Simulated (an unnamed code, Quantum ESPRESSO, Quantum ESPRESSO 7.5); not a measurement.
# Complex bands of RbCl, rock salt type, lattice constant set to 6.481 Å

Aim: how fast states decay in the gap of RbCl, rock salt type, lattice constant set to 6.481 Å.

Program: Quantum ESPRESSO 7.5. Level of theory: plane-wave DFT, PBEsol, GBRV ultrasoft pseudopotentials (cross-check by the unnamed code with PAW datasets). Results are calculated unless marked as measured.

The structure was built from a prototype and need not be the compound's stable phase.

## (1) Set-up

The structure is cubic, space group Fm-3m (No. 225). The conventional cell has a = 6.481 Å, b = 6.481 Å, c = 6.481 Å, α = 90.00°, β = 90.00°, γ = 90.00°. Nearest to Rb lie 6 Cl at 3.24 Å. Nearest to Cl lie 6 Rb at 3.24 Å. Farther neighbours and most contacts between anions are not listed.

## (2) Self-consistent run

pwcond needs a cell whose third axis lies along the current and stands perpendicular to the other two.

scf.in reads:

```
&control
  prefix = 'scf'
  outdir = './out'
  pseudo_dir = './pseudo'
  calculation = 'scf'
  tprnfor = .true.
/
&system
  ibrav = 0
  nat = 4
  ntyp = 2
  ecutwfc = 40
  ecutrho = 200
  occupations = 'fixed'
  nbnd = 20
/
&electrons
  conv_thr = 1e-09
  mixing_beta = 0.6
  electron_maxstep = 120
/
ATOMIC_SPECIES
  Rb  85.4678  rb_pbesol_v1.uspp.F.UPF
  Cl  35.4500  cl_pbesol_v1.4.uspp.F.UPF
CELL_PARAMETERS angstrom
  4.58275904887001 0.00000000000000 0.00000000000000
  0.00000000000000 4.58275904887001 0.00000000000000
  0.00000000000000 0.00000000000000 6.48100000000000
ATOMIC_POSITIONS crystal
  Rb  0.000000000000 0.000000000000 0.000000000000
  Cl  0.500000000000 0.500000000000 0.000000000000
  Rb  0.500000000000 0.500000000000 0.500000000000
  Cl  0.000000000000 0.000000000000 0.500000000000
K_POINTS automatic
  6 6 4 0 0 0
```

Launch:

```
> OMP_NUM_THREADS=1 mpirun -n 2 pw.x -nk 2 -in scf.in > scf.out
```

The log of the run:

```text
Program PWSCF v.7.5 starts
[citation notice left out]

     Parallel version (MPI & OpenMP), running on       2 processor cores
     Number of MPI processes:                 2
     Threads/MPI process:                     1

     MPI processes distributed on     1 nodes
[...]
Current dimensions of program PWSCF are:
     Max number of different atomic species (ntypx) = 10
     Max number of k-points (npk) =  40000
     Max angular momentum in pseudopotentials (lmaxx) =  4
     Found identity + ( -0.5000 -0.5000 -0.5000) symmetry
     This is a supercell, fractional translations are disabled
     Message from routine setup:
     using ibrav=0 with symmetry is DISCOURAGED, use correct ibrav instead

     K-points division:     npool     =       2
     Subspace diagonalization in iterative solution of the eigenvalue problem:
     a serial algorithm will be used

     G-vector sticks info
     --------------------
     sticks:   dense  smooth     PW     G-vecs:    dense   smooth      PW
     Sum        1201     949    293                43935    31285    5135

     Using Slab Decomposition

     bravais-lattice index     =            0
     lattice parameter (alat)  =       8.6602  a.u.
     unit-cell volume          =     918.5286 (a.u.)^3
     number of atoms/cell      =            4
     number of atomic types    =            2
     number of electrons       =        32.00
     number of Kohn-Sham states=           20
     kinetic-energy cutoff     =      40.0000  Ry
     charge density cutoff     =     200.0000  Ry
     scf convergence threshold =      1.0E-09
     mixing beta               =       0.6000
     number of iterations used =            8  plain     mixing
     Exchange-correlation= SLA  PW   PSX  PSC
                           (   1   4  10   8   0   0   0)

     celldm(1)=   8.660159  celldm(2)=   0.000000  celldm(3)=   0.000000
     celldm(4)=   0.000000  celldm(5)=   0.000000  celldm(6)=   0.000000

     crystal axes: (cart. coord. in units of alat)
               a(1) = (   1.000000   0.000000   0.000000 )
               a(2) = (   0.000000   1.000000   0.000000 )
               a(3) = (   0.000000   0.000000   1.414214 )

     reciprocal axes: (cart. coord. in units 2 pi/alat)
               b(1) = (  1.000000  0.000000  0.000000 )
               b(2) = (  0.000000  1.000000  0.000000 )
               b(3) = (  0.000000  0.000000  0.707107 )

     PseudoPot. # 1 for Rb read from file:
     ./pseudo/rb_pbesol_v1.uspp.F.UPF
     Pseudo is Ultrasoft + core correction, Zval =  9.0
     Generated by new atomic code, or converted to UPF format
     Using radial grid of  881 points,  6 beta functions with:
                l(1) =   0
                l(2) =   0
                l(3) =   1
                l(4) =   1
                l(5) =   2
                l(6) =   2
     Q(r) pseudized with  8 coefficients,  rinner =    1.900   1.900   1.900
                                                       1.900   1.900

     PseudoPot. # 2 for Cl read from file:
     ./pseudo/cl_pbesol_v1.4.uspp.F.UPF
     Pseudo is Ultrasoft + core correction, Zval =  7.0
     Generated by new atomic code, or converted to UPF format
     Using radial grid of  909 points,  6 beta functions with:
                l(1) =   0
                l(2) =   0
                l(3) =   1
                l(4) =   1
                l(5) =   2
                l(6) =   2
     Q(r) pseudized with  8 coefficients,  rinner =    1.300   1.300   1.300
                                                       1.300   1.300

     atomic species   valence    mass     pseudopotential
     Rb                9.00    85.46780     Rb( 1.00)
     Cl                7.00    35.45000     Cl( 1.00)

     16 Sym. Ops., with inversion, found

   Cartesian axes

     site n.     atom                  positions (alat units)
         1        Rb     tau(   1) = (   0.0000000   0.0000000   0.0000000  )
         2        Cl     tau(   2) = (   0.5000000   0.5000000   0.0000000  )
         3        Rb     tau(   3) = (   0.5000000   0.5000000   0.7071068  )
         4        Cl     tau(   4) = (   0.0000000   0.0000000   0.7071068  )

     number of k points=    30
                       cart. coord. in units 2pi/alat
        k(    1) = (   0.0000000   0.0000000   0.0000000), wk =   0.0138889
        k(    2) = (   0.0000000   0.0000000   0.1767767), wk =   0.0277778
        k(    3) = (   0.0000000   0.0000000  -0.3535534), wk =   0.0138889
        k(    4) = (   0.0000000   0.1666667   0.0000000), wk =   0.0555556
        k(    5) = (   0.0000000   0.1666667   0.1767767), wk =   0.1111111
        k(    6) = (   0.0000000   0.1666667  -0.3535534), wk =   0.0555556
        k(    7) = (   0.0000000   0.3333333   0.0000000), wk =   0.0555556
        k(    8) = (   0.0000000   0.3333333   0.1767767), wk =   0.1111111
        k(    9) = (   0.0000000   0.3333333  -0.3535534), wk =   0.0555556
        k(   10) = (   0.0000000  -0.5000000   0.0000000), wk =   0.0277778
[...]
k(   30) = (  -0.5000000  -0.5000000  -0.3535534), wk =   0.0138889

     Dense  grid:    43935 G-vectors     FFT dimensions: (  40,  40,  60)

     Smooth grid:    31285 G-vectors     FFT dimensions: (  36,  36,  50)

     Estimated max dynamical RAM per process >     115.88 MB

     Estimated total dynamical RAM >     221.03 MB

     Initial potential from superposition of free atoms

     starting charge      30.9885, renormalised to      32.0000

     negative rho (up, down):  1.710E-01 0.000E+00
     Starting wfcs are   28 randomized atomic wfcs

     total cpu time spent up to now is        1.6 secs

     per-process dynamical memory:    53.2 Mb

     Self-consistent Calculation

     iteration #  1     ecut=    40.00 Ry     beta= 0.60
     Davidson diagonalization with overlap
     ethr =  1.00E-02,  avg # of iterations =  3.0

     Threshold (ethr) on eigenvalues was too large:
     Diagonalizing with lowered threshold

     Davidson diagonalization with overlap
     ethr =  4.58E-04,  avg # of iterations =  1.5

     negative rho (up, down):  1.651E-01 0.000E+00

     total cpu time spent up to now is        3.5 secs

     total energy              =    -173.17963583 Ry
     estimated scf accuracy    <       0.14967705 Ry

     iteration #  2     ecut=    40.00 Ry     beta= 0.60
[...]
negative rho (up, down):  1.654E-01 0.000E+00

[...]
total energy              =    -173.21639019 Ry
     estimated scf accuracy    <       0.01570818 Ry

     iteration #  3     ecut=    40.00 Ry     beta= 0.60
[...]
negative rho (up, down):  1.656E-01 0.000E+00

[...]
total energy              =    -173.21892027 Ry
     estimated scf accuracy    <       0.00081189 Ry

     iteration #  4     ecut=    40.00 Ry     beta= 0.60
[...]
negative rho (up, down):  1.653E-01 0.000E+00

[...]
total energy              =    -173.21901034 Ry
     estimated scf accuracy    <       0.00006857 Ry

     iteration #  5     ecut=    40.00 Ry     beta= 0.60
[...]
negative rho (up, down):  1.651E-01 0.000E+00

[...]
total energy              =    -173.21902335 Ry
     estimated scf accuracy    <       0.00000137 Ry

     iteration #  6     ecut=    40.00 Ry     beta= 0.60
[...]
negative rho (up, down):  1.651E-01 0.000E+00

[...]
total energy              =    -173.21902503 Ry
     estimated scf accuracy    <       0.00000041 Ry

     iteration #  7     ecut=    40.00 Ry     beta= 0.60
[...]
negative rho (up, down):  1.650E-01 0.000E+00

[...]
total energy              =    -173.21902509 Ry
     estimated scf accuracy    <       0.00000002 Ry

     iteration #  8     ecut=    40.00 Ry     beta= 0.60
[...]
negative rho (up, down):  1.650E-01 0.000E+00

[...]
total energy              =    -173.21902509 Ry
     estimated scf accuracy    <          2.7E-09 Ry

     iteration #  9     ecut=    40.00 Ry     beta= 0.60
[...]
negative rho (up, down):  1.650E-01 0.000E+00

[...]
End of self-consistent calculation

          k = 0.0000 0.0000 0.0000 (  3881 PWs)   bands (ev):

   -22.4615 -22.4351 -10.6984 -10.6456  -6.8312  -6.6390  -6.6390  -6.5156
    -6.5156  -6.5156   0.9924   1.2135   1.2135   1.3116   1.3116   1.3116
     6.2963   7.3526   9.2295   9.4565

          k = 0.0000 0.0000 0.1768 (  3937 PWs)   bands (ev):

   -22.4575 -22.4388 -10.7111 -10.6750  -6.7147  -6.6208  -6.6208  -6.5335
    -6.5335  -6.4894   0.8354   1.0226   1.2178   1.2178   1.2861   1.2861
     6.7647   7.5366   8.7561   8.7921

          k = 0.0000 0.0000-0.3536 (  3928 PWs)   bands (ev):

   -22.4480 -22.4480 -10.7136 -10.7136  -6.5770  -6.5770  -6.5770  -6.5770
    -6.5296  -6.5296   0.7210   0.7210   1.2415   1.2415   1.2415   1.2415
     7.7077   7.7077   8.0617   8.0617

          k = 0.0000 0.1667 0.0000 (  3909 PWs)   bands (ev):

   -22.4580 -22.4351 -10.7119 -10.6663  -6.8060  -6.6193  -6.6117  -6.5323
    -6.5118  -6.5028   1.0072   1.0373   1.0929   1.1401   1.2190   1.2862
     6.7409   7.7300   9.0282   9.9498

          k = 0.0000 0.1667 0.1768 (  3923 PWs)   bands (ev):

   -22.4545 -22.4383 -10.7254 -10.6943  -6.6965  -6.6033  -6.5945  -6.5273
    -6.5221  -6.4963   0.8045   0.9222   1.0791   1.1417   1.1667   1.1966
     7.1854   7.8997   8.9620   9.0848

          k = 0.0000 0.1667-0.3536 (  3942 PWs)   bands (ev):

   -22.4462 -22.4462 -10.7301 -10.7301  -6.5651  -6.5651  -6.5617  -6.5617
    -6.5202  -6.5202   0.6678   0.6678   1.1056   1.1056   1.1588   1.1588
     8.0684   8.0684   8.3893   8.3893

[...]
highest occupied, lowest unoccupied level (ev):     1.3116    6.2963

!    total energy              =    -173.21902509 Ry
     estimated scf accuracy    <          1.0E-10 Ry

     The total energy is the sum of the following terms:
     one-electron contribution =     -38.95518314 Ry
     hartree contribution      =      30.37566160 Ry
     xc contribution           =     -44.88453483 Ry
     ewald contribution        =    -119.75496873 Ry

     convergence has been achieved in   9 iterations

     negative rho (up, down):  1.650E-01 0.000E+00

     Forces acting on atoms (cartesian axes, Ry/au):

     atom    1 type  1   force =     0.00000000    0.00000000    0.00000000
     atom    2 type  2   force =     0.00000000    0.00000000    0.00000000
     atom    3 type  1   force =     0.00000000    0.00000000    0.00000000
     atom    4 type  2   force =     0.00000000    0.00000000    0.00000000

     Total force =     0.000000     Total SCF correction =     0.000000

[...]
=------------------------------------------------------------------------------=
   JOB DONE.
=------------------------------------------------------------------------------=
```

The job ended after 14 s (2 MPI ranks of Intel Xeon 6975P-C (Granite Rapids), shared host; peak memory 0.29 GiB).

This step gave:

- free energy: -2356.7649 eV
- valence top, on the run's zero: 1.312 eV
- conduction bottom, on the run's zero: 6.296 eV
- gap by band count: 4.985 eV

The run needed 9 iterations to bring the estimated error under 1e-09 Ry.

(Continued in part 2 of 4.)

[Logs are printed without paths, hosts, clocks, repeated set-up lines and the standing remarks that a program may print on its own settings, such as how far it seeks lower states.]

[Hosts, paths, dates, database ids (printed as entryN), source tags and the programs' standing remarks are cut or masked in the printed files.]

[Maps of the electrostatic potential energy from the unnamed code leave out the sawtooth potential of an applied field or a dipole correction, so their vacuum need not be flat; planar profiles and work functions include it.]
